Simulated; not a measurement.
# Ag(100): dipole of the cell against applied field, fitted and tested on a withheld row

System: Ag(100), 7 Ag in the cell. Cell as run: a = 2.892, b = 2.892, c = 30.270 Å, angles 90.0, 90.0, 90.0°, 7 atoms. From the study “How Ag(100) screens a field”.

Method: plane-wave DFT, PBE, built-in PAW; screening of a field by a metal slab. The program's warnings: xc potential rough in thin density. The atoms are held at bulk positions with the tabulated experimental lattice constant.

Results; the value marked ? is withheld:

```tsv
applied field (V/Å)	dipole of the cell (e·Å)
-0.2	-0.1426
-0.1	-0.0713
-0.05	-0.0356
0	0.0000
0.05	?
0.1	0.0713
0.2	0.1426
0.4	0.2853
```

**Question.** What dipole of the cell should the row at applied field = 0.05 V/Å hold? Fit a suitable law to the other rows.

**Law.** In a weak field the induced dipole is proportional to the field, so the points should lie on a straight line whose intercept is the permanent dipole. In symbols, p = c0 + c1 F, with dipole of the cell in e·Å.

**Fit.** Least squares on 7 rows: the means are 0.05 for F and 0.0356714 for the value; the sums about the means are Sxx = 0.245 and Sxy = 0.174715. So c1 = Sxy/Sxx = 0.713122 and c0 = 0.0356714 − c1 × 0.05 = 1.5306e-5.

```tsv
applied field (V/Å)	computed	fit	computed − fit
-0.2	-0.1426	-0.14261	0.00001
-0.1	-0.0713	-0.07130	0.00000
-0.05	-0.0356	-0.03564	0.00004
0	0.0000	0.00002	-0.00002
0.1	0.0713	0.07133	-0.00003
0.2	0.1426	0.14264	-0.00004
0.4	0.2853	0.28526	0.00004
```

The slope, 0.713 e Å²/V, is the response of the cell; times 14.40 eV Å it is a polarisability volume α of 10.3 Å³. Over the cell's area of 8.364 Å², 4πα/A = 15.4 Å, which in a slab model is d (1 − 1/ε).

**Prediction.** At applied field = 0.05 V/Å the law predicts 0.03567 e·Å. The computed value is 0.0356 e·Å, within one unit of its last digit of the prediction. The row lies between fitted rows, so this is an interpolation. The miss is of the size of the rounding of the printed values.

Wall times in the study that this comes from, which may hold more runs than are used here (SCF, PBE, Ag, 7 atoms, k-mesh 18×18×1, cutoff 420 eV): 8 runs, 64 to 76 s each, on 4 threads of Arm Neoverse N1, shared host.

[Logs are printed without paths, hosts, clocks, repeated set-up lines and the standing remarks that a program may print on its own settings, such as how far it seeks lower states.]

[Hosts, paths, dates, database ids (printed as entryN), source tags and the programs' standing remarks are cut or masked in the printed files.]

[Maps of the electrostatic potential energy from the program leave out the sawtooth potential of an applied field or a dipole correction, so their vacuum need not be flat; planar profiles and work functions include it.]
